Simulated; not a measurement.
# Simulated STM of Ag(110)-(1x2)-P, shortbridge site, part 2 of 4

Wanted: filled- and empty-state images of Ag(110)-(1x2)-P, shortbridge site.

Plane-wave DFT, PBE, built-in PAW (the session's first sound run).

So far, work function, upper face (eV): step 2 (relaxing the slab) 5.23.

**3. Band densities for the images**

This step: plane-wave DFT, PBE, built-in PAW; Tersoff-Hamann images.

In the Tersoff-Hamann model the current follows the density of the states between the Fermi level and the bias, at the tip's place. That density is a faint tail, so the mesh is dense, empty bands are added and converged tightly, and narrow windows give the spectrum.

Input file input.yaml:

```yaml
crystal:
  lattice:
    - [8.18, 0.0, 0.0]
    - [0.0, 2.8920667351, 0.0]
    - [0.0, 0.0, 24.9086106999]
  atoms:
    - { symbol: Ag, position: [0.0, 0.0, 0.3412474546] }
    - { symbol: Ag, position: [0.5, 0.0, 0.3412474546] }
    - { symbol: Ag, position: [0.25, 0.5, 0.3993010083] }
    - { symbol: Ag, position: [0.75, 0.5, 0.3993010083] }
    - { symbol: Ag, position: [0.0, 0.0, 0.4607985528] }
    - { symbol: Ag, position: [0.5, 0.0, 0.4596071679] }
    - { symbol: Ag, position: [0.2500919562, 0.5, 0.5195871274] }
    - { symbol: Ag, position: [0.7499080438, 0.5, 0.5195871274] }
    - { symbol: Ag, position: [0.0, 0.0, 0.5795329991] }
    - { symbol: Ag, position: [0.5, 0.0, 0.5763200695] }
    - { symbol: P, position: [0.0, 0.5, 0.6599193889] }
kpoints:
  mp_grid: { grid: [8, 20, 1] }
hamiltonian:
  xc: pbe
scf:
  occupations: { method: fermi_dirac, width: 0.05 }
  convergence: { dr2_threshold: 1.0e-09 }
  n_extra_bands: 23
efield:
  axis: 3
  dipole_correction: true
  ramp_position: 0.97
  ramp_width: 0.06
output:
  band_densities:
    - { e_range: [-0.1, 0] }
    - { e_range: [-0.5, 0] }
    - { e_range: [-1.0, 0] }
    - { e_range: [0, 0.1] }
    - { e_range: [0, 0.5] }
    - { e_range: [0, 1.0] }
    - { e_range: [-2.0, -1.8] }
    - { e_range: [-1.8, -1.6] }
    - { e_range: [-1.6, -1.4] }
    - { e_range: [-1.4, -1.2] }
    - { e_range: [-1.2, -1.0] }
    - { e_range: [-1.0, -0.8] }
    - { e_range: [-0.8, -0.6] }
    - { e_range: [-0.6, -0.4] }
    - { e_range: [-0.4, -0.2] }
    - { e_range: [-0.2, 0.0] }
    - { e_range: [0.0, 0.2] }
    - { e_range: [0.2, 0.4] }
    - { e_range: [0.4, 0.6] }
    - { e_range: [0.6, 0.8] }
    - { e_range: [0.8, 1.0] }
    - { e_range: [1.0, 1.2] }
    - { e_range: [1.2, 1.4] }
    - { e_range: [1.4, 1.6] }
    - { e_range: [1.6, 1.8] }
    - { e_range: [1.8, 2.0] }
  band_residual_tolerance: 0.0001
  dos: { projected: true, e_range: [-5, 4] }
  write_potential: true
  write_density: true
  volumetric_format: npy
```

The run is started by

```bash
$ dft run input.yaml --threads 4 --pin off --max-ram 12288MiB --backend cpu --events-out ev --progress --plain --runs-dir out
```

Numbers of over 12 decimals in the logs are rounded to 6 here.

The log of the run:

```text
[...]
Crystal: 11 atoms, lattice volume = 589.266 Å³
Basis set: ecut = 420 eV, 11501 PW (Γ)
Bands: 121, of which v1, the nominal top of the filled ones, is band 98 counted from 1 (97 counted from 0)
Symmetry: 4 space group operations
[...]
k-points: 55 of 160
[...]
SCF iter   1: F=—  HF=-76657.423556 eV  |F-HF|=—  |Δ(HF+E_count)|=         —  Δρ=2.30e-3  dr2=3.77e-1  ethr=1.77e-3  p=-0.117 e·Å  D=-3.60e-2 V/Å  ΔV_dip=0.90 eV  dr2_dipole=8.14e-2  V_vac-E_F(+/−)=4.99/4.10 eV  ⟨swp⟩=8.1  Hψ=29831  notcnv=0  defer=415
[...]
SCF iter  10: F=-76657.416835 eV  HF=-76657.416835 eV  |F-HF|=2.62e-10  |Δ(HF+E_count)|=   9.55e-9  Δρ=3.02e-7  dr2=8.02e-10  ethr=1.00e-12  p=-0.135 e·Å  D=-4.15e-2 V/Å  ΔV_dip=1.03 eV  dr2_dipole=3.49e-11  V_vac-E_F(+/−)=5.22/4.19 eV  ⟨swp⟩=20.6  Hψ=36558  notcnv=0
SCF 1 converged in 10 iterations: F = -76657.416835 eV  dr2 = 8.02e-10
[...]
SCF converged after 10 iterations
Free energy (F): -76657.416835 eV
[...]
Internal energy: -76657.374850 eV  (E = F + TS)
E sigma→0 (E₀):  -76657.395842 eV
Entropy (-TS):   -0.041986 eV (-3.817 meV/atom)
Fermi energy:    2.081986 eV
Dipole field:    D = -0.041538 V/Å  (p = -0.135266 e·Å, saw-weighted, corrected)
Work function:   Φ+ = 5.2237 eV   Φ− = 4.1891 eV
[...]
--- Band table (eV; the first three rows and the last of 55) ---
  k-point 0: bands = [... 94 lower, -0.7205, -0.1571, 0.1779, 0.3376, 1.3257, 1.4554, 2.7176, 2.8424, ... 19 higher]
  k-point 1: bands = [... 94 lower, -0.6275, -0.0714, 0.2753, 0.4264, 1.3895, 1.5312, 2.8133, 2.8917, ... 19 higher]
  k-point 2: bands = [... 94 lower, -0.4171, 0.0937, 0.5250, 0.6448, 1.5746, 1.7266, 3.0358, 3.0914, ... 19 higher]
  k-point 54: bands = [... 94 lower, 2.2384, 2.2502, 2.7166, 2.7781, 3.6324, 3.6405, 3.7985, 4.4553, ... 19 higher]
--- Band densities, each state counted as filled ---
  window                                       electrons  max residual (eV)  cut levels
  e_range: [-0.1, 0]                            0.512500             1.5e-6           0
  e_range: [-0.5, 0]                            1.850000             2.7e-6           0
  e_range: [-1, 0]                              3.750000             2.7e-6           0
  e_range: [0, 0.1]                             0.637500             1.8e-5           0
  e_range: [0, 0.5]                             2.312500             4.7e-5           0
  e_range: [0, 1]                               4.237500             4.7e-5           0
  e_range: [-2, -1.8]                           0.687500             1.6e-6           0
  e_range: [-1.8, -1.6]                         0.562500             1.4e-6           0
  e_range: [-1.6, -1.4]                         0.737500             1.4e-6           0
  e_range: [-1.4, -1.2]                         0.825000             1.4e-6           0
  e_range: [-1.2, -1]                           0.625000             1.4e-6           0
  e_range: [-1, -0.8]                           0.637500             1.4e-6           0
  e_range: [-0.8, -0.6]                         0.850000             1.4e-6           0
  e_range: [-0.6, -0.4]                         0.775000             1.6e-6           0
  e_range: [-0.4, -0.2]                         0.587500             1.3e-6           0
  e_range: [-0.2, 0]                            0.900000             2.7e-6           0
  e_range: [0, 0.2]                             1.012500             4.5e-5           0
  e_range: [0.2, 0.4]                           0.750000             4.7e-5           0
  e_range: [0.4, 0.6]                           0.875000             4.0e-5           0
  e_range: [0.6, 0.8]                           0.975000             3.3e-5           0
  e_range: [0.8, 1]                             0.625000             4.3e-5           0
  e_range: [1, 1.2]                             0.950000             3.9e-5           0
  e_range: [1.2, 1.4]                           0.725000             4.4e-5           0
  e_range: [1.4, 1.6]                           0.737500             2.4e-5           0
  e_range: [1.6, 1.8]                           0.850000             3.3e-5           0
  e_range: [1.8, 2]                             0.562500             3.4e-5           0
```

Wall time 2.1 min (4 threads of Intel Xeon Platinum 8375C at 2.90GHz (Ice Lake), shared host); peak memory 4.3 GiB.

In the SCF lines HF is the Harris–Foulkes energy and dr2 the Hartree energy of the density residual, in eV; the loop may stop once dr2 is under the threshold and the program's other checks hold. Hψ counts applications of the Hamiltonian.

This step gave:

```yaml
energy_at_zero_smearing: -76657.3958 eV
work_function_upper_face: 5.224 eV
work_function_lower_face: 4.189 eV
dipole_along_the_normal: -0.1353 e·Å
decay_constant_at_minus_0p1_v: 1.293 Å⁻¹
decay_constant_at_minus_0p5_v: 1.311 Å⁻¹
decay_constant_at_minus_1_v: 1.323 Å⁻¹
decay_constant_at_plus_0p1_v: 1.317 Å⁻¹
decay_constant_at_plus_0p5_v: 1.302 Å⁻¹
decay_constant_at_plus_1_v: 1.279 Å⁻¹
step_between_the_vacuum_levels: 1.035 eV
```

Tip height over the top atom over a1 and a2. Constant current at the density 3.311e-06 e/Å^3, sample bias +0.1 V.

Ten even steps from '_' (1.65 Å) to '@' (3.90 Å):
```
@@@@@@@@%%%%%%##**++==--::__________::--==++**##%%%%%%@@@@@@
@@@@@@@@%%%%%%##**++==--::__________::--==++**##%%%%%%@@@@@@
@@@@@@@@@@%%%%##**++==--::__________::--==++**##%%%%@@@@@@@@
@@@@@@@@@@%%%%##****++--::..______..::--++****##%%%%@@@@@@@@
@@@@@@@@@@%%%%##****++--::..______..::--++****##%%%%@@@@@@@@
@@@@@@@@@@%%%%####**++==::..______..::==++**####%%%%@@@@@@@@
@@@@@@@@@@%%%%####**++==::..______..::==++**####%%%%@@@@@@@@
@@@@@@@@@@%%%%####**++==::..______..::==++**####%%%%@@@@@@@@
@@@@@@@@@@%%%%####**++==::..______..::==++**####%%%%@@@@@@@@
@@@@@@@@@@%%%%####**++==::..______..::==++**####%%%%@@@@@@@@
@@@@@@@@@@%%%%####**++==::..______..::==++**####%%%%@@@@@@@@
@@@@@@@@@@%%%%####**++==::..______..::==++**####%%%%@@@@@@@@
@@@@@@@@@@%%%%####**++==::..______..::==++**####%%%%@@@@@@@@
@@@@@@@@@@%%%%####**++==::..______..::==++**####%%%%@@@@@@@@
@@@@@@@@@@%%%%##****++--::..______..::--++****##%%%%@@@@@@@@
@@@@@@@@@@%%%%##****++--::..______..::--++****##%%%%@@@@@@@@
@@@@@@@@@@%%%%##**++==--::__________::--==++**##%%%%@@@@@@@@
@@@@@@@@%%%%%%##**++==--::__________::--==++**##%%%%%%@@@@@@
@@@@@@@@%%%%%%##**++==--::__________::--==++**##%%%%%%@@@@@@
@@@@@@@@%%%%%%##**++==--..__________..--==++**##%%%%%%@@@@@@
```
Columns: a1 from 0 to 0.967; rows upwards: a2 from 0 to 0.95.

Tip height over the top atom over a1 and a2. Constant current at the density 9.352e-06 e/Å^3, sample bias +0.5 V.

Ten even steps from '_' (1.82 Å) to '@' (3.87 Å):
```
@@@@@@@@%%%%%%##****==--::__________::--==****##%%%%%%@@@@@@
@@@@@@@@@@%%%%##****++--::..______..::--++****##%%%%@@@@@@@@
@@@@@@@@@@%%%%####**++--::..______..::--++**####%%%%@@@@@@@@
@@@@@@@@@@%%%%####**++==::..______..::==++**####%%%%@@@@@@@@
@@@@@@@@@@%%%%####**++==::..______..::==++**####%%%%@@@@@@@@
@@@@@@@@@@%%%%%%##**++==--..______..--==++**##%%%%%%@@@@@@@@
@@@@@@@@@@@@%%%%##**++==--..______..--==++**##%%%%@@@@@@@@@@
@@@@@@@@@@@@%%%%##**++==--..______..--==++**##%%%%@@@@@@@@@@
@@@@@@@@@@@@%%%%##**++==--..______..--==++**##%%%%@@@@@@@@@@
@@@@@@@@@@@@%%%%##**++==--::..__..::--==++**##%%%%@@@@@@@@@@
@@@@@@@@@@@@%%%%##**++==--..______..--==++**##%%%%@@@@@@@@@@
@@@@@@@@@@@@%%%%##**++==--..______..--==++**##%%%%@@@@@@@@@@
@@@@@@@@@@@@%%%%##**++==--..______..--==++**##%%%%@@@@@@@@@@
@@@@@@@@@@%%%%%%##**++==--..______..--==++**##%%%%%%@@@@@@@@
@@@@@@@@@@%%%%####**++==::..______..::==++**####%%%%@@@@@@@@
@@@@@@@@@@%%%%####**++==::..______..::==++**####%%%%@@@@@@@@
@@@@@@@@@@%%%%####**++--::..______..::--++**####%%%%@@@@@@@@
@@@@@@@@@@%%%%##****++--::..______..::--++****##%%%%@@@@@@@@
@@@@@@@@%%%%%%##****==--::__________::--==****##%%%%%%@@@@@@
@@@@@@@@%%%%%%##****==--::__________::--==****##%%%%%%@@@@@@
```
Columns: a1 from 0 to 0.967; rows upwards: a2 from 0 to 0.95.

Tip height over the top atom over a1 and a2. Constant current at the density 1.721e-05 e/Å^3, sample bias +1 V.

Ten even steps from '0' (2.26 Å) to '9' (3.87 Å):
```
999988765432100000123456788999
999988766532100000123566788999
999988776532100000123567788999
999988776542100000124567788999
999998776543100000134567789999
999998876543100000134567889999
999998876543210001234567889999
999998876543210001234567889999
999998876543210001234567889999
999998876543210001234567889999
999998876543210001234567889999
999998876543210001234567889999
999998876543210001234567889999
999998876543100000134567889999
999998776543100000134567789999
999988776542100000124567788999
999988776532100000123567788999
999988766532100000123566788999
999988765432100000123456788999
999988765432100000123456788999
```
Columns: a1 from 0 to 0.967; rows upwards: a2 from 0 to 0.95.

Tip height over the top atom over a1 and a2. Constant current at the density 9.391e-06 e/Å^3, sample bias -0.5 V.

Ten even steps from '0' (1.96 Å) to '9' (3.87 Å):
```
999998876543210001234567889999
999998876543210001234567889999
999998876543210001234567889999
999998876643210001234667889999
999998876653210001235667889999
999998877653210001235677889999
999998877653210001235677889999
999998877654210001245677889999
999998877654210001245677889999
999998877654210001245677889999
999998877654210001245677889999
999998877654210001245677889999
999998877653210001235677889999
999998877653210001235677889999
999998876653210001235667889999
999998876643210001234667889999
999998876543210001234567889999
999998876543210001234567889999
999998876543210001234567889999
999998876543210001234567889999
```
Columns: a1 from 0 to 0.967; rows upwards: a2 from 0 to 0.95.

Density over a1 and a2. Constant height 3.5 Å over the top atom, sample bias -1 V.

Values in units of 1e-5 e/Å³, 12 rows by 16 columns, each cell a mean:
```
3.7 3.3 2.6 1.7 1.0 0.5 0.3 0.1 0.1 0.2 0.4 0.7 1.3 2.1 3.0 3.6
3.9 3.5 2.7 1.8 1.0 0.5 0.3 0.1 0.1 0.2 0.4 0.7 1.3 2.2 3.1 3.8
4.2 3.7 2.8 1.9 1.1 0.5 0.3 0.1 0.1 0.2 0.4 0.8 1.4 2.3 3.3 4.0
4.5 4.0 3.0 2.0 1.1 0.6 0.3 0.1 0.1 0.2 0.4 0.8 1.5 2.4 3.5 4.3
4.7 4.2 3.1 2.0 1.1 0.6 0.3 0.1 0.1 0.2 0.4 0.8 1.5 2.5 3.7 4.5
4.8 4.3 3.2 2.1 1.2 0.6 0.3 0.1 0.1 0.2 0.4 0.8 1.5 2.6 3.7 4.6
4.8 4.2 3.2 2.1 1.2 0.6 0.3 0.1 0.1 0.2 0.4 0.8 1.5 2.6 3.7 4.6
4.6 4.1 3.1 2.0 1.1 0.6 0.3 0.1 0.1 0.2 0.4 0.8 1.5 2.5 3.6 4.4
4.3 3.8 2.9 1.9 1.1 0.6 0.3 0.1 0.1 0.2 0.4 0.8 1.4 2.4 3.4 4.2
4.0 3.6 2.7 1.8 1.0 0.5 0.3 0.1 0.1 0.2 0.4 0.7 1.4 2.2 3.2 3.9
3.8 3.4 2.6 1.7 1.0 0.5 0.3 0.1 0.1 0.2 0.4 0.7 1.3 2.1 3.0 3.7
3.7 3.3 2.6 1.7 1.0 0.5 0.2 0.1 0.1 0.2 0.4 0.7 1.3 2.1 2.9 3.6
```
Columns: a1 from 0 to 0.967; rows upwards: a2 from 0 to 0.95.

The local density of states 4 A over the top atom by energy, zero at the Fermi level; values in e/(Å³ eV):

```tsv
energy (eV)	mean over the cell	over P (atom 11)	over Ag (atom 9)
-1.90	4.3e-6	1.3e-5	1.2e-5
-1.70	2.6e-6	7.8e-6	6.6e-6
-1.50	2.8e-6	7.2e-6	6.1e-6
-1.30	3.4e-6	1.0e-5	7.2e-6
-1.10	1.1e-6	1.9e-6	1.1e-6
-0.90	2.1e-6	5.3e-6	3.9e-6
-0.70	5.4e-6	1.4e-5	1.2e-5
-0.50	4.3e-6	1.1e-5	7.8e-6
-0.30	5.5e-6	1.4e-5	1.3e-5
-0.10	5.5e-6	1.5e-5	1.2e-5
-0.05	7.2e-6	1.9e-5	1.7e-5
0.05	8.9e-6	2.5e-5	2.0e-5
0.10	6.1e-6	1.7e-5	1.4e-5
0.30	4.2e-6	9.8e-6	8.9e-6
0.50	4.1e-6	9.4e-6	7.5e-6
0.70	5.0e-6	1.4e-5	1.1e-5
0.90	4.4e-6	1.1e-5	9.0e-6
1.10	7.5e-6	1.4e-5	1.5e-5
1.30	6.3e-6	1.2e-5	1.2e-5
1.50	5.7e-6	1.2e-5	9.0e-6
1.70	6.3e-6	1.5e-5	1.2e-5
1.90	3.4e-6	6.5e-6	4.9e-6
```

States from 0 to 1 eV. Planar mean of the window's density against height over the top atom:

```tsv
height over the top atom (Å)	planar mean of the window's density (e/Å³)
1.50	0.00289
1.75	0.00153
2.00	8.1e-4
2.25	4.2e-4
2.50	2.2e-4
2.75	1.2e-4
3.00	6.2e-5
3.25	3.3e-5
3.50	1.7e-5
3.75	9.1e-6
4.00	4.8e-6
4.25	2.5e-6
4.50	1.3e-6
4.75	7.0e-7
5.00	3.7e-7
5.25	2.0e-7
5.50	1.1e-7
5.75	5.7e-8
6.00	3.1e-8
6.25	1.7e-8
6.50	9.0e-9
6.75	5.0e-9
```

Projected DOS per atom over height of the atomic layer and energy from the Fermi level. Layers: Ag2 Ag2 Ag2 Ag2 Ag2 P from below.

Ten even steps from '_' (0.04 states/eV) to '@' (5.16 states/eV), each cell a mean:
```
____________
____________
____________
____________
____________
____________
____________
____________
__________::
__________::
__________::
__________::
__________::
__________::
__________..
__________..
::::::::..__
@@##**##++__
%%++++##**__
%%==++==**__
##****++##__
++%%==##%%__
```
Columns: height of the atomic layer (Å) from 8.5 to 16.4 (not evenly spaced); rows upwards: energy from the Fermi level (eV) from -4.97 to 3.92.

Band density in the ca plane at fractional y = 0.500, with atoms of Ag and P within 0.2 Å of it.

Ten steps, logarithmic in the rise over the least value, from '0' (0.00 × 1e-2 Å⁻³) to '9' (2.17 × 1e-2 Å⁻³), each cell a mean:
```
45555444555444334444468998987531000000000000
45555444454443344443457999986421000000000000
44555544444444444443346889875321000000000000
34455555544434555543335677654210000000000000
34455478644434677544333445432110000000000000
34455578644334787554322233221100000000000000
34455555533344666554332211110000000000000000
34455554333444555554432110000000000000000000
44555444334444444444433210000000000000000000
44444433334443333444443210000000000000000000
44444333334443333344443210000000000000000000
44444333334443333444443210000000000000000000
44554443334444444444443210000000000000000000
34455544333444454444432210000000000000000000
34455554433444555554432111100000000000000000
34455577643334676554332222211000000000000000
34455478644334687554333334332100000000000000
34455456544434566544334566543210000000000000
44555544444434445443345788765321000000000000
44555544444443444443357899976421000000000000
45555444554444334444458999986531000000000000
45555444555444334444468976887531000000000000
```
Columns run along c (16.0 Å, from fractional 0.30 to 0.94 of the cell), rows up along a (8.2 Å). Atoms in or near the plane, at fractional coordinates: Ag at (0.40, 0.25), Ag at (0.40, 0.75), Ag at (0.52, 0.25), Ag at (0.52, 0.75), P at (0.66, 0.00).

Band density in the ca plane at fractional y = 0.500, with atoms of Ag and P within 0.2 Å of it.

Ten steps, logarithmic in the rise over the least value, from '0' (0.00 × 1e-2 Å⁻³) to '9' (9.42 × 1e-2 Å⁻³), each cell a mean:
```
44444333343333334444468988886421000000000000
34444433443333334444457999986421000000000000
33444444444333334443346889875321000000000000
33444445444333455443335677654210000000000000
23344467644333677543333445432110000000000000
23344478633334787443322233221100000000000000
23444456533334666443322111110000000000000000
33444444433334444444332111000000000000000000
34444433333333333444433210000000000000000000
44444433333333333444443210000000000000000000
44444332233332223344443211000000000000000000
44444332333333233344443210000000000000000000
34444433333333333444443210000000000000000000
34444444333333444444432210000000000000000000
33444444443334555443322111100000000000000000
23344477533334676443322222211000000000000000
23344478634333687543323344332100000000000000
23444456544333566543334566543210000000000000
33444444444333444443345788764310000000000000
34444444443333334443457899976421000000000000
44444433443333334444457999986421000000000000
44444333343333334554468876886431000000000000
```
Columns run along c (16.0 Å, from fractional 0.30 to 0.94 of the cell), rows up along a (8.2 Å). Atoms in or near the plane, at fractional coordinates: Ag at (0.40, 0.25), Ag at (0.40, 0.75), Ag at (0.52, 0.25), Ag at (0.52, 0.75), P at (0.66, 0.00).

(Part 2 of 4 ends here.)

[Logs are printed without paths, hosts, clocks, repeated set-up lines and the standing remarks that a program may print on its own settings, such as how far it seeks lower states.]

[Hosts, paths, dates, database ids (printed as entryN), source tags and the programs' standing remarks are cut or masked in the printed files.]
